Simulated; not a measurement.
# Scatterers in a linear Sn chain, part 2 of 5

Wanted: T(E), conductance and thermopower of the chain with each of a few defects.

DFT PBE, plane waves, PAW; relaxation of a chain's period (the session's first sound run).

So far. Step 2 (Relaxation of atoms and period): The cell's length comes to 2.787 Å with no moment.

**3. The wire at its relaxed period**

This step: DFT PBE, plane waves, PAW; channels and complex bands of a perfect chain.

At the relaxed period the Bloch states of the perfect chain are found at each energy: those that move forward count the open channels, and those that decay describe how a disturbance dies away inside the wire itself. An energy step of 0.035 eV is under the 0.039 eV that the program asks for its thermal average at 300 K.

Contents of input.yaml:

```yaml
crystal:
  lattice:
    - [7.5, 0.0, 0.0]
    - [0.0, 7.5, 0.0]
    - [0.0, 0.0, 2.7874445501]
  atoms:
    - { symbol: Sn, position: [0.5, 0.5, 0.0] }
kpoints:
  mp_grid: { grid: [1, 1, 29] }
scf:
  occupations: { method: fermi_dirac, width: 0.05 }
hamiltonian:
  xc: pbe
output:
  transmission:
    e_range: [-2, 2]
    de: 0.035
    kmesh: [1, 1]
    reduced_basis: true
    leads: [[0, 0]]
```

The run is started by

```
$ dft run input.yaml --threads 4 --pin off --max-ram 8192MiB --backend cpu --events-out ev --progress --plain --runs-dir out
```

Numbers of over 12 decimals in the logs are rounded to 6 here.

Output:

```text
[...]
Crystal: 1 atoms, lattice volume = 156.794 Å³
Basis set: ecut = 420 eV, 3129 PW (Γ)
Bands: 11, of which v1, the nominal top of the filled ones, is band 7 counted from 1 (6 counted from 0)
Symmetry: 16 space group operations
[...]
k-points: 15 of 29
[...]
SCF iter   1: F=—  HF=-6022.832337 eV  |F-HF|=—  |Δ(HF+E_count)|=         —  Δρ=1.40e-3  dr2=4.59e-3  ethr=1.77e-3  ⟨swp⟩=6.0  Hψ=1175  notcnv=0
[...]
SCF iter   6: F=-6022.831583 eV  HF=-6022.831583 eV  |F-HF|=1.14e-9  |Δ(HF+E_count)|=   9.83e-8  Δρ=1.17e-6  dr2=1.17e-9  ethr=3.77e-10  ⟨swp⟩=2.0  Hψ=691  notcnv=0
SCF 1 converged in 6 iterations: F = -6022.831583 eV  dr2 = 1.17e-9
[...]
transmission: 4 of 24 steps passed
transmission: 8 of 24 steps passed
[...]
transmission: 24 of 24 steps passed
SCF converged after 6 iterations
Free energy (F): -6022.831583 eV
[...]
Internal energy: -6022.820303 eV  (E = F + TS)
E sigma→0 (E₀):  -6022.825943 eV
Entropy (-TS):   -0.011280 eV (-11.280 meV/atom)
Fermi energy:    -1.732807 eV
[...]
--- Band table (eV; the first three rows and the last of 15) ---
  k-point 0: bands = [... 3 lower, -22.8928, -22.8928, -9.9878, -2.5106, -2.5106, 1.2713, 2.6196, 4.0048]
  k-point 1: bands = [... 3 lower, -22.8961, -22.8961, -9.9648, -2.4848, -2.4848, 1.2937, 2.6421, 4.0268]
  k-point 2: bands = [... 3 lower, -22.9056, -22.9056, -9.8957, -2.4075, -2.4075, 1.3608, 2.7098, 4.0928]
  k-point 14: bands = [... 3 lower, -23.0137, -22.7250, -5.2873, -4.1607, 1.2939, 1.2939, 4.7280, 4.7280]
--- Transmission ---
  basis      : 497 plane waves across, 4 finite elements along
  points     : 1, standing for a mesh of 1 x 1
  filling    : by the input's occupations and mesh, since the crystals that have channels conduct as metals do. If one of these is a semiconductor, that mesh has misplaced its level
  energies   : 115 from -2.000000 to 1.990000 eV about the Fermi level, 0.035000 eV apart; the leads are filled to 0.000000 eV, and channels, transmission and decay are at -0.005000 eV
  crystal 0  : Sn1, at the sites [0, 0], period 2.7874 Å: whole cells are its period
    offset         : up to 0.0000 Å between an atom of the period and one for which it stands
    filled         : 9.5 meV over the level at which it is neutral
    channels       : 3.000000e0 a spin
    conductance    : 4.1323e14 S/m² at 300 K; may be off by some 0.0 % by where its bands' edges are placed, 0.0 % from the distance to neutral
```

The job ended after 6.1 s (4 threads of AMD EPYC 9B14 (Zen 4), shared host; peak memory 0.54 GiB).

This step gave:

```yaml
energy_at_zero_smearing: -6022.8259 eV
channels_at_the_energy_nearest_the_fermi_level_one_spin: 3
conductance_of_the_lead_as_this_run_defines_it: 3.000 G₀
band_gap: 0 eV
```

Table of open channels of the lead, one spin by energy, zero at the Fermi level:

| energy (eV) | open channels of the lead, one spin |
| --- | --- |
| -2.000 | 1 |
| -1.790 | 1 |
| -1.615 | 1 |
| -1.405 | 1 |
| -1.195 | 1 |
| -0.985 | 1 |
| -0.810 | 1 |
| -0.600 | 3 |
| -0.390 | 3 |
| -0.215 | 3 |
| -0.005 | 3 |
| 0.205 | 3 |
| 0.415 | 3 |
| 0.590 | 3 |
| 0.800 | 3 |
| 1.010 | 3 |
| 1.185 | 3 |
| 1.395 | 3 |
| 1.605 | 3 |
| 1.815 | 3 |

The slowest values at each energy, most degenerate partners merged, listed up to 1.5 1/Å. The Im kz of the slowest decaying states by energy, zero at the Fermi level:

```csv
energy (eV),decay 1 (Å⁻¹),decay 2 (Å⁻¹),decay 3 (Å⁻¹),decay 4 (Å⁻¹)
-2.000,0.526,1.16,1.31,1.42
-1.790,0.480,1.14,1.28,1.41
-1.615,0.437,1.12,1.26,1.39
-1.405,0.380,1.09,1.24,1.38
-1.195,0.310,1.06,1.22,1.36
-0.985,0.219,1.04,1.20,1.34
-0.810,0.0865,1.01,1.18,1.32
-0.600,0.986,1.15,1.31,1.32
-0.390,0.957,1.13,1.29,1.30
-0.215,0.932,1.11,1.27,1.28
-0.005,0.901,1.08,1.25,1.26
0.205,0.869,1.05,1.23,1.23
0.415,0.836,1.03,1.21,1.21
0.590,0.807,1.00,1.19,1.19
0.800,0.771,0.976,1.17,1.17
1.010,0.733,0.946,1.14,1.15
1.185,0.700,0.921,1.12,1.13
1.395,0.659,0.890,1.09,1.11
1.605,0.614,0.858,1.07,1.08
1.815,0.566,0.825,1.04,1.06
```

By hand: the program gives 4.1323 × 10^14 S/m² over the cell's cross-section of 56.25 Å² = 5.625 × 10^-19 m², so one cell conducts 2.324 × 10^-4 S. Divided by G0 = 2e²/h = 7.748 × 10^-5 S this is 3.00 G0, a resistance of 4.30 kΩ.

At the computed energy nearest the Fermi level there are 3 channels a spin, and the thermal average gives 3.00 G₀.

**4. Relaxation of the scattering region, 14 atoms, spin none, defect HH set into the chain**

This step: DFT PBE, plane waves, PAW; relaxation of a junction in a chain, ends held.

System of this step: linear Sn chain, HH set into the chain. The cell holds 14 atoms: 12 Sn and 2 H. Its edges and angles: a = 7.500 Å, b = 7.500 Å, c = 34.944 Å, α = 90.0°, β = 90.0°, γ = 90.0°. Regions: held atoms, 7 atoms (7 Sn); free atoms, 7 atoms (5 Sn and 2 H). Vacuum lies along a and b. The structure's axis is c.

7 atoms at the defect are free to relax, while 7 stay where the perfect chain has them, so that the ends still repeat as a lead.

Contents of input.yaml:

```yaml
crystal:
  lattice:
    - [7.5, 0.0, 0.0]
    - [0.0, 7.5, 0.0]
    - [0.0, 0.0, 34.9439346008]
  atoms:
    - { symbol: Sn, position: [0.5, 0.5, 0.0] }
    - { symbol: Sn, position: [0.5, 0.5, 0.079769052] }
    - { symbol: Sn, position: [0.5, 0.5, 0.159538105] }
    - { symbol: Sn, position: [0.5, 0.5, 0.239307157] }
    - { symbol: Sn, position: [0.5, 0.5, 0.31907621] }
    - { symbol: Sn, position: [0.5, 0.5, 0.398845262] }
    - { symbol: Sn, position: [0.5, 0.5, 0.478614314] }
    - { symbol: Sn, position: [0.5, 0.5, 0.601154738] }
    - { symbol: Sn, position: [0.5, 0.5, 0.68092379] }
    - { symbol: Sn, position: [0.5, 0.5, 0.760692843] }
    - { symbol: Sn, position: [0.5, 0.5, 0.840461895] }
    - { symbol: Sn, position: [0.5, 0.5, 0.920230948] }
    - { symbol: H, position: [0.5, 0.5, 0.524831205] }
    - { symbol: H, position: [0.5, 0.5, 0.549155884] }
kpoints:
  mp_grid: { grid: [1, 1, 2] }
scf:
  occupations: { method: fermi_dirac, width: 0.05 }
hamiltonian:
  xc: pbe
relax:
  constraints: [{ sites: [0, 1, 2, 3, 9, 10, 11] }]
  f_tol: 0.03
  max_steps: 40
```

Output:

```text
[...]
Crystal: 14 atoms, lattice volume = 1965.596 Å³
Basis set: ecut = 420 eV, 38469 PW (Γ), exchange–correlation on 108×108×480 points (8 copies of the dense FFT grid, shifted against one another)
Bands: 102, of which v1, the nominal top of the filled ones, is band 85 counted from 1 (84 counted from 0)
Symmetry: 8 space group operations
[...]
k-points: 2
[...]
SCF iter   1: F=—  HF=-72303.235030 eV  |F-HF|=—  |Δ(HF+E_count)|=         —  Δρ=2.59e-3  dr2=1.17e0  ethr=1.77e-3  ⟨swp⟩=6.5  Hψ=765  notcnv=0
[...]
SCF iter   7: F=-72303.173228 eV  HF=-72303.173231 eV  |F-HF|=3.30e-6  |Δ(HF+E_count)|=   6.18e-7  Δρ=8.31e-6  dr2=4.00e-6  ethr=1.32e-8  ⟨swp⟩=4.0  Hψ=653  notcnv=0
SCF 1 converged in 7 iterations: F = -72303.173228 eV  dr2 = 4.00e-6
[...]
relax step   1: F+E_penalty+E_count = -72303.17322800 eV  Δ(F+E_penalty+E_count) = +0.000e0 eV  max|allowed force component| = 4.943e0 eV/Å  Δτ_max = 0.0000 Å  (7 SCF iters, dr2 threshold 2.25e-5 eV, accepted)
[...]
SCF iter   7: F=-72304.031508 eV  HF=-72304.031511 eV  |F-HF|=2.76e-6  |Δ(HF+E_count)|=   3.91e-6  Δρ=1.06e-5  dr2=5.13e-6  ethr=2.22e-8  ⟨swp⟩=5.0  Hψ=615  notcnv=0
SCF 2 converged in 7 iterations: F = -72304.031508 eV  dr2 = 5.13e-6
[...]
relax step   2: F+E_penalty+E_count = -72304.03150842 eV  Δ(F+E_penalty+E_count) = -8.583e-1 eV  max|allowed force component| = 1.354e0 eV/Å  Δτ_max = 0.1948 Å  (7 SCF iters, dr2 threshold 1.00e-4 eV, accepted)
[...]
SCF iter   7: F=-72304.381807 eV  HF=-72304.381840 eV  |F-HF|=3.28e-5  |Δ(HF+E_count)|=   2.36e-5  Δρ=2.97e-5  dr2=5.78e-5  ethr=5.88e-8  ⟨swp⟩=3.5  Hψ=696  notcnv=0
SCF 3 converged in 7 iterations: F = -72304.381807 eV  dr2 = 5.78e-5
relax step   3: F+E_penalty+E_count = -72304.38180682 eV  Δ(F+E_penalty+E_count) = -3.503e-1 eV  max|allowed force component| = 1.368e0 eV/Å  Δτ_max = 0.1940 Å  (7 SCF iters, dr2 threshold 1.00e-4 eV, accepted)
[...]
relax step   4: F+E_penalty+E_count = -72304.51168023 eV  Δ(F+E_penalty+E_count) = -1.299e-1 eV  max|allowed force component| = 3.644e-1 eV/Å  Δτ_max = 0.1227 Å  (8 SCF iters, dr2 threshold 1.00e-4 eV, accepted)
[...]
relax step   5: F+E_penalty+E_count = -72304.51455318 eV  Δ(F+E_penalty+E_count) = -2.873e-3 eV  max|allowed force component| = 1.725e-1 eV/Å  Δτ_max = 0.0275 Å  (7 SCF iters, dr2 threshold 9.41e-6 eV, accepted)
[...]
relax step   6: F+E_penalty+E_count = -72304.51549400 eV  Δ(F+E_penalty+E_count) = -9.408e-4 eV  max|allowed force component| = 1.644e-2 eV/Å  Δτ_max = 0.0130 Å  (6 SCF iters, dr2 threshold 2.11e-6 eV, accepted)
[...]
SCF iter   4: F=-72304.515494 eV  HF=-72304.515494 eV  |F-HF|=2.78e-9  |Δ(HF+E_count)|=   2.49e-8  Δρ=4.68e-7  dr2=7.50e-9  ethr=5.88e-11  ⟨swp⟩=4.0  Hψ=677  notcnv=0
SCF 7 converged in 4 iterations: F = -72304.515494 eV  dr2 = 7.50e-9
relax step   7: F+E_penalty+E_count = -72304.51549425 eV  Δ(F+E_penalty+E_count) = -2.494e-7 eV  max|allowed force component| = 1.630e-2 eV/Å  Δτ_max = 0.0000 Å  (4 SCF iters, accepted)
SCF converged after 4 iterations
Free energy (F): -72304.515494 eV
[...]
Internal energy: -72304.347280 eV  (E = F + TS)
E sigma→0 (E₀):  -72304.431387 eV
Entropy (-TS):   -0.168214 eV (-12.015 meV/atom)
Fermi energy:    -1.814552 eV
[...]
--- Forces (eV/Å), atoms counted from 1 ---
  atom   1  Sn    -0.00000000     0.00000000     0.25216498
  atom   2  Sn    -0.00000000     0.00000000    -0.35597379
  atom   3  Sn     0.00000000     0.00000000    -0.03814472
  atom   4  Sn     0.00000000     0.00000000    -0.65687861
  atom   5  Sn     0.00000000     0.00000000     0.01293438
  atom   6  Sn     0.00000000     0.00000000     0.00599605
  atom   7  Sn     0.00000000     0.00000000    -0.01040775
  atom   8  Sn     0.00000000     0.00000000     0.01351095
  atom   9  Sn     0.00000000     0.00000000    -0.01108866
  atom  10  Sn    -0.00000000     0.00000000     0.65667032
  atom  11  Sn    -0.00000000     0.00000000     0.05172347
  atom  12  Sn    -0.00000000     0.00000000     0.09270937
  atom  13  H      0.00000000     0.00000000    -0.01629632
  atom  14  H     -0.00000000     0.00000000     0.00310376
  max |Σ_I F_I| component: 2.34e-5 eV/Å
--- Relaxed structure (7 steps of the walk, 7 accepted, 0 SCFs on fresh bases) ---
  F+E_penalty+E_count = -72304.51549425 eV   max|allowed force component| = 1.630e-2 eV/Å
  atoms:
    - { symbol: Sn, position: [0.5, 0.5, 0.0] }
    - { symbol: Sn, position: [0.5, 0.5, 0.079769052] }
    - { symbol: Sn, position: [0.5, 0.5, 0.159538105] }
    - { symbol: Sn, position: [0.5, 0.5, 0.239307157] }
    - { symbol: Sn, position: [0.5, 0.5, 0.314910] }
    - { symbol: Sn, position: [0.5, 0.5, 0.389515] }
    - { symbol: Sn, position: [0.5, 0.5, 0.463561] }
    - { symbol: Sn, position: [0.5, 0.5, 0.612053] }
    - { symbol: Sn, position: [0.5, 0.5, 0.686091] }
    - { symbol: Sn, position: [0.5, 0.5, 0.760692843] }
    - { symbol: Sn, position: [0.5, 0.5, 0.840461895] }
    - { symbol: Sn, position: [0.5, 0.5, 0.920230948] }
    - { symbol: H, position: [0.5, 0.5, 0.526656] }
    - { symbol: H, position: [0.5, 0.5, 0.548854] }
```

Run time: 26 s. Hardware: 4 threads; peak memory 2.4 GiB.

Step by step:

```
step  energy less that of the first step (eV)  largest force component (eV/Å)
   1                                   0.0000                          4.9428
   2                                  -0.8583                          1.3541
   3                                  -1.2086                          1.3685
   4                                  -1.3385                          0.3644
   5                                  -1.3413                          0.1725
   6                                  -1.3423                          0.0164
   7                                  -1.3423                          0.0163
```

The run keeps the 8 symmetry operations that it works with, so distortions that break them were not tested.

The atoms that moved most (Å):

```
atom     dx     dy      dz  length
 Sn7  0.000  0.000  -0.526   0.526
 Sn8  0.000  0.000   0.381   0.381
 Sn6  0.000  0.000  -0.326   0.326
 Sn9  0.000  0.000   0.181   0.181
 Sn5  0.000  0.000  -0.146   0.146
 H13  0.000  0.000   0.064   0.064
 H14  0.000  0.000  -0.011   0.011
```

Numbers from this step:

| Item | Value |
| --- | --- |
| energy at zero smearing | -72304.4314 eV |

The largest force component on a free atom ends at 0.016 eV/Å, under the limit of 0.03. The first H ends nearest to H at 0.78 Å. 1 atom of the wire itself, hydrogen apart, moved by over 0.45 Å, up to 0.53 Å.

(Part 2 of 5 ends here.)

[Logs are printed without paths, hosts, clocks, repeated set-up lines and the standing remarks that a program may print on its own settings, such as how far it seeks lower states.]

[Hosts, paths, dates, database ids (printed as entryN), source tags and the programs' standing remarks are cut or masked in the printed files.]
